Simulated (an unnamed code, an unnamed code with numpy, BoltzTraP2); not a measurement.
# Band extrema and thermoelectric coefficients of TlAgCl2 (invented, alpha-NaFeO2 type), part 3 of 3

Wanted: the gap, valleys, effective masses and constant-relaxation-time transport of TlAgCl2 (invented, alpha-NaFeO2 type).

unnamed code; DFT PBEsol, scalar-relativistic, plane waves, PAW.

So far, gap on the ground-state mesh (eV): step 2 (a first look on a coarse mesh) 1.82; step 3 (rough relaxation) 1.92; step 4 (relaxing the structure) 1.90; step 5 (tight relaxation) 1.90. The relaxed cell has a = 4.090, c = 20.638 Å (conventional setting).

### 8. Search between mesh points

File input.yaml:

```yaml
crystal:
  lattice:
    - [2.044887437, 1.1806161538, 6.8793416277]
    - [-2.044887437, 1.1806161538, 6.8793416277]
    - [0.0, -2.3612327829, 6.8793415461]
  atoms:
    - { symbol: Ag, position: [1.0, 0.0, 0.0] }
    - { symbol: Tl, position: [0.5, 0.5, 0.5] }
    - { symbol: Cl, position: [0.2659828981, 0.2659828981, 0.2659828981] }
    - { symbol: Cl, position: [0.7340171019, 0.7340171019, 0.7340171019] }
kpoints:
  mp_grid: { grid: [9, 9, 9] }
hamiltonian:
  xc: pbesol
scf:
  occupations: { method: gaussian, width: 0.01 }
  n_extra_bands: 10
output:
  eigenvalues: true
  eigenstates:
    kpoints:
      - [0.0, 0.226986278, -0.226986278]
      - [0.005423989, 0.221562289, -0.226986278]
      - [0.003131541, 0.230117819, -0.233249362]
      - [0.018247201, 0.24523348, -0.208739077]
      - [0.006049673, 0.225365273, -0.231414947]
      - [0.001621005, 0.220936605, -0.22255761]
      - [0.016738059, 0.236053659, -0.214083559]
      - [-0.009067381, 0.210248219, -0.239888998]
      [... 30 more points cut here ...]
checkpoint:
  read: start.run
  write: ck
  compress: false
  write_wavefunctions: false
  write_every: 100000
```

Started as:

```sh
dft run input.yaml --threads 2 --pin off --max-ram 5120MiB --backend cpu --events-out ev --progress --plain --runs-dir out
```

Numbers of over 12 decimals in the logs are rounded to 6 here.

The program printed:

```text
[...]
Crystal: 4 atoms, lattice volume = 99.650 Å³
Basis set: ecut = 420 eV, 1925 PW (Γ), FFT grids on a1−a3, a2−a3, a3
Bands: 33, of which v1, the nominal top of the filled ones, is band 23 counted from 1 (22 counted from 0)
Symmetry: 12 space group operations
[...]
k-points: 85 of 729
[...]
--- Band table (eV; the first three rows and the last of 85) ---
  k-point 0: bands = [... 19 lower, 4.4234, 4.9842, 6.2196, 6.2196, 9.6371, 10.6874, 12.3748, 12.3748, ... 6 higher]
  k-point 1: bands = [... 19 lower, 4.6450, 5.2435, 5.9947, 6.1566, 9.9747, 10.3971, 12.3050, 12.4220, ... 6 higher]
  k-point 2: bands = [... 19 lower, 4.7834, 5.0886, 6.0365, 6.2043, 9.9047, 10.5774, 11.8190, 12.4066, ... 6 higher]
  k-point 84: bands = [... 19 lower, 4.9243, 5.3568, 6.1298, 6.4528, 8.9069, 11.9544, 12.2888, 12.7944, ... 6 higher]
[key lines of the parts left out:]
SCF converged after 2 iterations
Free energy (F): -20942.093460 eV
Fermi energy:    7.559906 eV
```

Elapsed: 4.6 s, on 2 threads of Intel Xeon Platinum 8488C (Sapphire Rapids), shared host; peak memory 0.55 GiB.

### 9. Effective masses

Central differences along 13 directions give the curvature at each extremum. Two step lengths are used, which the caption names.

input.yaml, the sections that differ from step 8:

```yaml
output:
  eigenvalues: true
  eigenstates:
    kpoints:
      - [-0.5, -0.5, -0.5]
      - [-0.497396368, -0.502603632, -0.5]
      - [-0.498496793, -0.498496793, -0.503006415]
      - [-0.49124095, -0.49124095, -0.49124095]
      - [-0.497096026, -0.500778118, -0.502125856]
      - [-0.499221882, -0.502903974, -0.497874144]
      - [-0.491965371, -0.495647462, -0.493806417]
      - [-0.504352538, -0.508034629, -0.506193583]
      [... 204 more points cut here ...]
# crystal, kpoints, hamiltonian, scf, checkpoint: as in step 8
```

The program printed:

```text
[...]
Crystal: 4 atoms, lattice volume = 99.650 Å³
Basis set: ecut = 420 eV, 1925 PW (Γ), FFT grids on a1−a3, a2−a3, a3
Bands: 33, of which v1, the nominal top of the filled ones, is band 23 counted from 1 (22 counted from 0)
Symmetry: 12 space group operations
[...]
k-points: 85 of 729
[...]
SCF iter   2: F=-20942.093460 eV  HF=-20942.093460 eV  |F-HF|=1.09e-11  |Δ(HF+E_count)|=   2.61e-8  Δρ=1.73e-7  dr2=3.26e-11  ethr=1.00e-12  ⟨swp⟩=5.8  Hψ=10678  notcnv=0
SCF 1 converged in 2 iterations: F = -20942.093460 eV  dr2 = 3.26e-11
[...]
SCF converged after 2 iterations
Free energy (F): -20942.093460 eV
[...]
Internal energy: -20942.093460 eV  (E = F + TS)
E sigma→0 (E₀):  -20942.093460 eV
Fermi energy:    7.559906 eV
[...]
--- Band table (eV; the first three rows and the last of 85) ---
  k-point 0: bands = [... 19 lower, 4.4234, 4.9842, 6.2196, 6.2196, 9.6371, 10.6874, 12.3748, 12.3748, ... 6 higher]
  k-point 1: bands = [... 19 lower, 4.6450, 5.2435, 5.9947, 6.1566, 9.9747, 10.3971, 12.3050, 12.4220, ... 6 higher]
  k-point 2: bands = [... 19 lower, 4.7834, 5.0886, 6.0365, 6.2043, 9.9047, 10.5774, 11.8190, 12.4066, ... 6 higher]
  k-point 84: bands = [... 19 lower, 4.9243, 5.3568, 6.1298, 6.4528, 8.9069, 11.9544, 12.2888, 12.7944, ... 6 higher]
```

The job ended after 12 s (2 threads; peak memory 0.64 GiB).

Numbers from this step:

```yaml
gap: 1.869 eV
least_direct_gap_at_the_extrema: 2.341 eV
```

Principal masses from central differences at 0.008 and 0.03 1/Å; none where several bands meet, where no mass tensor could be fitted or where the gap at the point is too small for a parabola. Band extrema:

```tsv
band	point	k1	k2	k3	valleys in the zone	degeneracy	E - E_VBM (eV)	direct gap there (eV)	m1 (m_e)	m2 (m_e)	m3 (m_e)	DOS mass of one valley (m_e)	conductivity mass (m_e)	non-parabolicity (1/eV)
conduction	T	-0.5	-0.5	-0.5	1	1	1.869	2.341	0.273	0.318	0.318	0.303	0.302	-
conduction	F	0	-0.5	-0.5	3	1	1.989	2.428	0.305	0.414	0.948	0.493	0.444	-
valence	Γ-S_0 0.66	0	0.2273	-0.2273	6	1	0	2.82	0.333	1.01	1.06	0.71	0.608	-
valence	(0.3,0.3,0.5)	0.3039	0.3039	-0.4952	6	1	-0.0488	3.228	0.329	1.19	1.61	0.856	0.665	-
```

Cartesian directions of the cell. Directional masses, by row:

```tsv
band	point	branch from the edge	offset from the edge (eV)	m along 100 (m_e)	m along 010 (m_e)	m along 001 (m_e)	m along 110 (m_e)	m along 101 (m_e)	m along 011 (m_e)	m along 111 (m_e)
conduction	T	1	0	0.318	0.318	0.273	0.318	0.294	0.294	0.302
conduction	F	1	0	0.549	0.451	0.368	0.597	0.322	0.339	0.344
valence	Γ-S_0 0.66	1	0	0.563	0.799	0.523	0.509	0.366	0.477	0.347
valence	(0.3,0.3,0.5)	1	0	1.17	0.555	0.535	0.756	0.744	1.59	1.45
```

The refined gap is 1.869 eV, 36 meV under the value on the ground-state mesh, which misses an extremum. Spin–orbit coupling is left out, and with these heavy atoms it can move the edges and change the masses.

### 10. Boltzmann transport at constant relaxation time

Boltzmann transport with one relaxation time: doping only moves the chemical potential, and τ drops out of the Seebeck and Hall coefficients.

This step: DFT PBEsol, scalar-relativistic, plane waves, PAW (unnamed code with numpy post-processing).

Numbers from this step:

```
hole density-of-states mass at 300 K     : 2.99 m_e, all valleys
electron density-of-states mass at 300 K : 0.313 m_e, all valleys; rough where light
gap used                                 : 1.869 eV
```

Rigid bands, constant relaxation time; rows that the mesh does not resolve are left out; y agrees with x. Transport, by row, the first 40 of 48 rows:

```tsv
T (K)	doping (cm^-3, + holes)	mu - E_VBM (eV)	S x (uV/K)	S z (uV/K)	sigma/tau x (1/(Ω m s))	sigma/tau z (1/(Ω m s))	kappa_e/tau x (W/(m K s))	kappa_e/tau z (W/(m K s))	S² sigma/tau x (W/(m K² s))	S² sigma/tau z (W/(m K² s))	R_H, B along z (cm³/C)	Lorenz number (1e-8 V²/K²)	conductivity mass (m_e)	minority/majority carriers	mean S with tau ~ 1/DOS (uV/K)
300	-1.00e21	2.255	-36	-34.9	5.17e19	6.21e19	3.69e14	4.43e14	6.70e10	7.56e10	-0.00649	2.38	0.511	1.70e-39	-15.6
300	-3.00e20	2.1	-71.4	-71.4	1.78e19	2.18e19	1.23e14	1.48e14	9.10e10	1.11e11	-0.0216	2.28	0.441	2.30e-36	-34.5
300	-1.00e20	2.021	-111.6	-115.4	6.67e18	7.99e18	4.89e13	5.79e13	8.32e10	1.06e11	-0.0649	2.43	0.396	1.40e-34	-11.6
300	-3.00e19	1.957	-143.1	-148.1	2.29e18	2.64e18	1.93e13	2.28e13	4.68e10	5.78e10	-0.213	2.84	0.352	5.70e-33	-34.4
300	-1.00e19	1.907	-189.3	-193.2	8.17e17	9.27e17	6.61e12	7.73e12	2.93e10	3.46e10	-0.632	2.72	0.33	1.20e-31	-107
300	-3.00e18	1.864	-272.5	-276.1	2.52e17	2.84e17	1.90e12	2.21e12	1.87e10	2.16e10	-2.1	2.55	0.322	2.10e-30	-197.5
300	-1.00e18	1.832	-361.1	-364.6	8.46e16	9.51e16	6.22e11	7.23e11	1.10e10	1.26e10	-6.3	2.48	0.32	2.20e-29	-287.1
300	-1.00e17	1.771	-556.8	-560.3	8.49e15	9.53e15	6.17e10	7.15e10	2.63e9	2.99e9	-63	2.45	0.319	2.30e-27	-482.8
300	1.00e17	0.1853	864.4	864.8	3.70e15	4.68e15	2.44e10	3.10e10	2.77e9	3.50e9	50.3	2.2	0.7	2.30e-27	766.5
300	1.00e18	0.1258	666.1	666.5	3.70e16	4.68e16	2.44e11	3.10e11	1.64e10	2.08e10	5.03	2.2	0.7	2.30e-29	568.2
300	3.00e18	0.0972	571.7	572	1.11e17	1.40e17	7.32e11	9.29e11	3.63e10	4.59e10	1.68	2.2	0.7	2.60e-30	473.8
300	1.00e19	0.0657	468.7	469.1	3.70e17	4.67e17	2.43e12	3.09e12	8.12e10	1.03e11	0.502	2.2	0.701	2.30e-31	371
300	3.00e19	0.0363	376.4	376.8	1.11e18	1.40e18	7.26e12	9.21e12	1.57e11	1.98e11	0.167	2.19	0.703	2.40e-32	279.2
300	1.00e20	0.0017	279.9	280.5	3.65e18	4.61e18	2.37e13	3.00e13	2.86e11	3.63e11	0.0496	2.17	0.71	1.90e-33	185
300	3.00e20	-0.035	201.2	201.8	1.07e19	1.35e19	6.69e13	8.47e13	4.32e11	5.50e11	0.0161	2.09	0.728	1.50e-34	115.7
300	1.00e21	-0.0875	125.3	125.7	3.36e19	4.26e19	1.97e14	2.49e14	5.28e11	6.74e11	0.00456	1.95	0.77	6.10e-36	78.8
600	-1.00e21	2.245	-70.7	-68.4	5.07e19	6.06e19	6.83e14	8.06e14	2.53e11	2.84e11	-0.00652	2.24	0.522	7.10e-20	-32.1
600	-3.00e20	2.082	-128.1	-127.6	1.73e19	2.10e19	2.23e14	2.64e14	2.83e11	3.41e11	-0.0218	2.13	0.457	5.60e-18	-54.2
600	-1.00e20	1.986	-189.6	-191.8	6.26e18	7.52e18	8.58e13	1.01e14	2.25e11	2.77e11	-0.0655	2.26	0.422	1.10e-16	-65.7
600	-3.00e19	1.903	-263	-267.2	2.01e18	2.38e18	3.03e13	3.54e13	1.39e11	1.70e11	-0.219	2.5	0.396	1.80e-15	-124.8
600	-1.00e19	1.838	-342	-346.9	6.93e17	8.14e17	1.09e13	1.27e13	8.10e10	9.79e10	-0.655	2.61	0.384	1.90e-14	-205
600	-3.00e18	1.772	-438.8	-444	2.11e17	2.47e17	3.35e12	3.91e12	4.06e10	4.86e10	-2.18	2.65	0.38	2.20e-13	-303.1
600	-1.00e18	1.714	-531.3	-536.6	7.06e16	8.25e16	1.13e12	1.32e12	1.99e10	2.38e10	-6.54	2.66	0.378	2.10e-12	-396.1
600	-1.00e17	1.595	-728.7	-734	7.07e15	8.26e15	1.13e11	1.32e11	3.75e9	4.45e9	-65.4	2.66	0.377	2.10e-10	-593.8
600	1.00e17	0.4418	965.7	965.1	3.26e15	4.13e15	3.00e10	3.70e10	3.04e9	3.84e9	45.3	1.52	0.794	2.10e-10	898.3
600	1.00e18	0.3227	767.3	766.7	3.26e16	4.13e16	3.00e11	3.70e11	1.92e10	2.43e10	4.53	1.52	0.794	2.10e-12	700
600	3.00e18	0.2659	672.7	672.1	9.78e16	1.24e17	9.01e11	1.11e12	4.43e10	5.59e10	1.51	1.52	0.794	2.30e-13	605.4
600	1.00e19	0.2035	569	568.5	3.26e17	4.12e17	3.00e12	3.70e12	1.06e11	1.33e11	0.452	1.52	0.794	2.10e-14	502.1
600	3.00e19	0.1462	474.7	474.1	9.77e17	1.24e18	8.98e12	1.11e13	2.20e11	2.78e11	0.151	1.52	0.795	2.30e-15	408.5
600	1.00e20	0.0822	372	371.4	3.24e18	4.10e18	2.97e13	3.66e13	4.49e11	5.66e11	0.0449	1.51	0.799	2.00e-16	308.5
600	3.00e20	0.0205	280.1	279.3	9.60e18	1.22e19	8.75e13	1.08e14	7.53e11	9.49e11	0.0148	1.5	0.809	2.00e-17	223.9
600	1.00e21	-0.0576	182.6	181.4	3.08e19	3.90e19	2.80e14	3.43e14	1.03e12	1.28e12	0.00422	1.5	0.839	1.30e-18	146.8
900	-1.00e21	2.228	-102.1	-98.3	4.91e19	5.83e19	9.38e14	1.08e15	5.12e11	5.64e11	-0.00657	2.1	0.54	3.60e-13	-47.3
900	-3.00e20	2.05	-172.6	-170.8	1.65e19	1.98e19	3.04e14	3.53e14	4.91e11	5.78e11	-0.022	2.02	0.48	1.20e-11	-81.1
900	-1.00e20	1.934	-247.4	-247.4	5.83e18	7.00e18	1.11e14	1.28e14	3.57e11	4.28e11	-0.0661	2.09	0.453	1.60e-10	-122.8
900	-3.00e19	1.827	-338.1	-339.3	1.81e18	2.17e18	3.60e13	4.14e13	2.07e11	2.49e11	-0.221	2.17	0.438	2.10e-9	-200.3
900	-1.00e19	1.738	-427.6	-429.1	6.13e17	7.30e17	1.24e13	1.42e13	1.12e11	1.35e11	-0.664	2.21	0.432	2.00e-8	-286.5
900	-3.00e18	1.643	-529.2	-531	1.85e17	2.20e17	3.76e12	4.32e12	5.18e10	6.20e10	-2.21	2.23	0.43	2.30e-7	-387.1
900	-1.00e18	1.557	-623.3	-625	6.17e16	7.35e16	1.26e12	1.45e12	2.40e10	2.87e10	-6.64	2.24	0.429	2.00e-6	-480.9
900	-1.00e17	1.378	-821.1	-822.9	6.18e15	7.35e15	1.30e11	1.49e11	4.17e9	4.98e9	-66.4	2.3	0.429	2.00e-4	-678.9
```

Mean of the diagonal. Table of Seebeck coefficient by p-type doping:

```tsv
p-type doping (cm^-3)	300 K (μV/K)	600 K (μV/K)	900 K (μV/K)
1.0e17	864	966	1003
1.0e18	666	767	806
3.0e18	572	672	711
1.0e19	469	569	607
3.0e19	376	474	512
1.0e20	280	372	409
3.0e20	201	280	315
1.0e21	126	182	212
```

The density of states by energy, zero at the valence-band maximum; read off at these points:

```tsv
energy (eV)	density of states (states/eV/cell)
-1.50	3.72
-1.40	2.59
-1.30	1.26
-1.20	0.654
-1.10	0.321
-1.00	2.01
-0.90	4.64
-0.80	5.32
-0.74	6.33
-0.70	5.36
-0.60	4.01
-0.50	7.72
-0.40	3.35
-0.30	2.74
-0.20	2.92
-0.10	2.52
0.00	0.084
0.10	0
0.20	0
0.30	0
0.40	0
0.50	0
0.60	0
0.70	0
0.80	0
0.90	0
1.00	0
1.10	0
1.20	0
1.30	0
1.40	0
1.50	0
1.60	0
1.70	0
1.80	0
1.90	0.0200
2.00	0.108
2.10	0.34
2.20	0.487
2.30	0.651
2.40	0.823
2.50	1.01
2.60	1.26
2.70	1.68
2.80	2.29
2.90	2.96
2.94	2.98
3.00	2.63
3.10	1.77
3.20	1.34
3.30	1.31
```

Settings: bands on 18×18×18 points, 3239 star functions (5 a point), sums on 120×120×120; no shift of the gap.

The thermal density-of-states mass of electrons, 0.31 mₑ, agrees with 0.30 mₑ from the curvature and the valley count.

### 11. BoltzTraP2

A public code on the same bands checks the own sums.

This step: DFT PBEsol, scalar-relativistic, plane waves, PAW; rigid bands, constant relaxation time (BoltzTraP2 26.3.1).

Started as:

```sh
btp2 -vv -n 2 interpolate -m 3 -e -0.1 -E 0.1 boltztrap.boltztrap
btp2 -vv -n 2 integrate interpolation.bt2 200:900:200
```

The program printed:

```text
[... loader messages cut ...]
INFO    │ successfully loaded a VASP calculation
INFO    │ Fermi energy: 0.277174
INFO    │ Number of independent second-order linear response tensors: 2
INFO    │ Nvalence (before BANDANA) = 46.0
INFO    │ BANDANA output
INFO    │ 19 0.162554 0.181538 True
INFO    │ 20 0.175799 0.216295 True
INFO    │ 21 0.202649 0.228565 True
INFO    │ 22 0.209290 0.242819 True
INFO    │ 23 0.311526 0.380113 True
INFO    │ 24 0.360485 0.442189 True
INFO    │ Nvalence (after BANDANA chops off low and high lying bands) = 8.0
INFO    │ there are 580 irreducible k points in the input
INFO    │ 1740 irreducible k points have been requested
INFO    │ 12 unique rotations
INFO    │ 20880 total k points in the sphere
INFO    │ 1855 irreducible k points have been generated
INFO    │ the interpolation took 0.75 s
INFO    │ about to save the results to <dir>
INFO    │ saving the results took 0.102 s
INFO    │ successfully loaded a BT2 calculation
INFO    │ Fermi energy: 0.277174
INFO    │ sucessfully loaded interpolation.bt2
INFO    │ rebuilding the bands took 0.543 s
INFO    │ computing the DOS took 0.44 s
INFO    │ smoothing the DOS took 0.00126 s
INFO    │ Temperatures: [200. 400. 600. 800.]
INFO    │ Fermi level from DFT: 0.277174
INFO    │ Refined Fermi level: 0.277226
INFO    │ Intrinsic chemical potential for each T: [0.27722608 0.27722608 0.27722608 0.27722608]
INFO    │ Chemical potentials: [0.18580608 0.18612241 0.18643874 0.18675507 0.18707141 0.18738774
INFO    │  ...
INFO    │ computing the FD moments took 0.419 s
INFO    │ trace output file: interpolation.trace
INFO    │ conductivity/seebeck output file: interpolation.condtens
INFO    │ Hall coefficient output file: interpolation.halltens
INFO    │ JSON output file: interpolation.btj
```

The job ended after 6.1 s (2 threads; peak memory 1.1 GiB; 6.8 s of CPU time).

Resolved: 1.6 or more steps of the interpolation mesh to the thermal or Fermi wavevector, and some 400 points in the thermal shell; interpolated between the rows of .condtens and .halltens to the stated doping; y agrees with x. Transport, by row, the first 40 of 48 rows:

```tsv
T (K)	doping (cm^-3, + holes)	mu - E_VBM (eV)	S x (uV/K)	S z (uV/K)	sigma/tau x (1/(Ω m s))	sigma/tau z (1/(Ω m s))	kappa_e/tau x (W/(m K s))	kappa_e/tau z (W/(m K s))	R_H xyz, B along z (cm³/C)	resolved by the mesh
200	-1.00e21	2.256	-16.7	-23.5	5.26e19	6.34e19	2.48e14	2.97e14	-0.00642	yes
200	-3.00e20	2.104	-48.1	-49.6	1.86e19	2.20e19	8.10e13	1.04e14	-0.0211	no
200	-1.00e20	2.028	-69.1	-80.4	6.71e18	8.20e18	3.43e13	3.92e13	-0.0654	no
200	-3.00e19	1.97	-101.6	-98.6	2.30e18	2.70e18	1.37e13	1.57e13	-0.218	no
200	-1.00e19	1.919	-122	-125.1	8.88e17	9.72e17	3.96e12	4.62e12	-0.6	no
200	-1.00e18	1.859	-290.7	-296.8	9.33e16	9.92e16	3.63e11	4.01e11	-5.9	no
200	1.00e18	0.0703	589.4	587.6	3.88e16	4.97e16	1.81e11	2.32e11	5.26	no
200	1.00e19	0.0298	393.4	391.7	3.87e17	4.95e17	1.82e12	2.32e12	0.524	no
200	3.00e19	0.0091	303.7	302.2	1.16e18	1.48e18	5.46e12	6.96e12	0.174	no
200	1.00e20	-0.0172	214.8	213.3	3.82e18	4.87e18	1.81e13	2.31e13	0.051	no
200	3.00e20	-0.0478	149.8	149.1	1.11e19	1.40e19	5.18e13	6.64e13	0.0164	no
200	1.00e21	-0.094	93.4	94.9	3.43e19	4.34e19	1.49e14	1.89e14	0.00468	yes
400	-1.00e21	2.252	-46.5	-46.5	5.15e19	6.20e19	4.82e14	5.72e14	-0.0065	yes
400	-3.00e20	2.096	-92.4	-91.7	1.77e19	2.16e19	1.57e14	1.91e14	-0.0217	yes
400	-1.00e20	2.011	-139.2	-143	6.52e18	7.87e18	6.35e13	7.42e13	-0.0654	no
400	-3.00e19	1.942	-188.3	-194.9	2.19e18	2.55e18	2.41e13	2.83e13	-0.215	no
400	-1.00e19	1.889	-247.5	-255.2	7.81e17	8.91e17	8.74e12	1.02e13	-0.635	no
400	-1.00e18	1.8	-425.6	-433.8	8.14e16	9.15e16	8.82e11	1.03e12	-6.26	no
400	1.00e18	0.1878	714.2	713.9	3.53e16	4.48e16	2.71e11	3.45e11	4.85	yes
400	1.00e19	0.1081	516.3	516	3.53e17	4.48e17	2.71e12	3.44e12	0.484	yes
400	3.00e19	0.0695	422.8	422.5	1.06e18	1.34e18	8.08e12	1.03e13	0.161	yes
400	1.00e20	0.0255	322.6	322.4	3.50e18	4.43e18	2.65e13	3.36e13	0.0479	yes
400	3.00e20	-0.0188	236.1	236.2	1.03e19	1.30e19	7.62e13	9.65e13	0.0157	yes
400	1.00e21	-0.0791	149.1	149.3	3.26e19	4.14e19	2.33e14	2.93e14	0.00447	yes
600	-1.00e21	2.245	-70.5	-68.5	5.07e19	6.08e19	6.84e14	8.04e14	-0.00652	yes
600	-3.00e20	2.082	-128.5	-127.5	1.72e19	2.09e19	2.23e14	2.65e14	-0.0218	yes
600	-1.00e20	1.986	-189.5	-191.5	6.24e18	7.53e18	8.61e13	1.01e14	-0.0657	yes
600	-3.00e19	1.903	-262.4	-267.2	2.01e18	2.38e18	3.05e13	3.53e13	-0.218	yes
600	-1.00e19	1.838	-341	-347	6.95e17	8.16e17	1.09e13	1.26e13	-0.653	yes
600	-1.00e18	1.714	-530.1	-536.9	7.10e16	8.27e16	1.13e12	1.31e12	-6.5	yes
600	1.00e18	0.3228	767.2	766.4	3.26e16	4.13e16	3.00e11	3.71e11	4.53	yes
600	1.00e19	0.2035	569	568.2	3.26e17	4.13e17	3.00e12	3.71e12	0.453	yes
600	3.00e19	0.1462	474.6	473.8	9.76e17	1.24e18	8.99e12	1.11e13	0.151	yes
600	1.00e20	0.0822	372	371.2	3.24e18	4.10e18	2.97e13	3.68e13	0.0449	yes
600	3.00e20	0.0206	280	279.2	9.60e18	1.22e19	8.76e13	1.08e14	0.0148	yes
600	1.00e21	-0.0576	182.6	181.4	3.08e19	3.90e19	2.81e14	3.44e14	0.00423	yes
800	-1.00e21	2.235	-92	-88.9	4.97e19	5.92e19	8.60e14	9.95e14	-0.00655	yes
800	-3.00e20	2.062	-159.1	-157.5	1.67e19	2.02e19	2.79e14	3.27e14	-0.0219	yes
800	-1.00e20	1.953	-230	-230.6	5.96e18	7.18e18	1.04e14	1.21e14	-0.066	yes
800	-3.00e19	1.855	-316.4	-318.8	1.87e18	2.24e18	3.44e13	3.97e13	-0.22	yes
```

Where its mesh resolves the carriers it lies within 1 µV/K of the own sums, in the mean over directions.

### 12. Results

| Quantity | Value |
| --- | --- |
| gap | 1.869 eV, indirect |
| valence-band maximum | Γ–S0 at 0.66 |
| conduction-band minimum | T |
| electron masses (mₑ) | 0.273, 0.318, 0.318 |
| hole masses (mₑ) | 0.333, 1.01, 1.06 |
| hole valleys | 6 |
| Seebeck coefficient at 300 K, n-type 1e19 cm⁻³ (x, y, z) | -189, -189, -193 µV/K |
| Seebeck coefficient at 300 K, p-type 1e19 cm⁻³ (x, y, z) | 469, 469, 469 µV/K |

**Reading.** TlAgCl2 (invented, alpha-NaFeO2 type) has an indirect gap of 1.87 eV at this level, from Γ–S0 at 0.66 to T, with conductivity masses of 0.30 mₑ (from the curvature) for electrons and 0.61 mₑ for holes. A second conduction valley lies only 0.121 eV higher and fills at high doping or temperature. At 1e20 cm⁻³ and 300 K the power factor over τ is larger for holes, by a factor of 3.4; equal relaxation times are assumed, which favours heavy bands. BoltzTraP2 and the finer own interpolation differ by 0 µV/K in the median over 12 shared points, 1 at most. Between 1e17 and 1e18 cm⁻³ the Seebeck coefficient of holes falls by 198 µV/K, the (k/e) ln 10 = 198 µV/K a decade of a non-degenerate gas. At 300 K and 1e18 cm⁻³ the holes give a Lorenz number of 2.20e-8 V²/K², against 1.86e-8 for one parabolic band: non-parabolic or further bands raise it, and so does an edge that the interpolation resolves poorly, so the value is rough. At 300 K and 1e18 cm⁻³ the electrons give a Lorenz number of 2.48e-8 V²/K², against 1.86e-8 for one parabolic band: non-parabolic or further bands raise it, and so does an edge that the interpolation resolves poorly, so the value is rough. Semilocal functionals usually give gaps that are too small, and light masses that are too light along with them. Spin–orbit coupling is left out, which can shift and split bands of the heavier elements. The structure was built on a prototype and is not known to exist; its stability against other structures was not tested.

[Launcher and loader lines and one remark on files are left out of these logs.]

[Logs are printed without paths, hosts, clocks, repeated set-up lines and the standing remarks that a program may print on its own settings, such as how far it seeks lower states.]

[Hosts, paths, dates, database ids (printed as entryN), source tags and the programs' standing remarks are cut or masked in the printed files.]
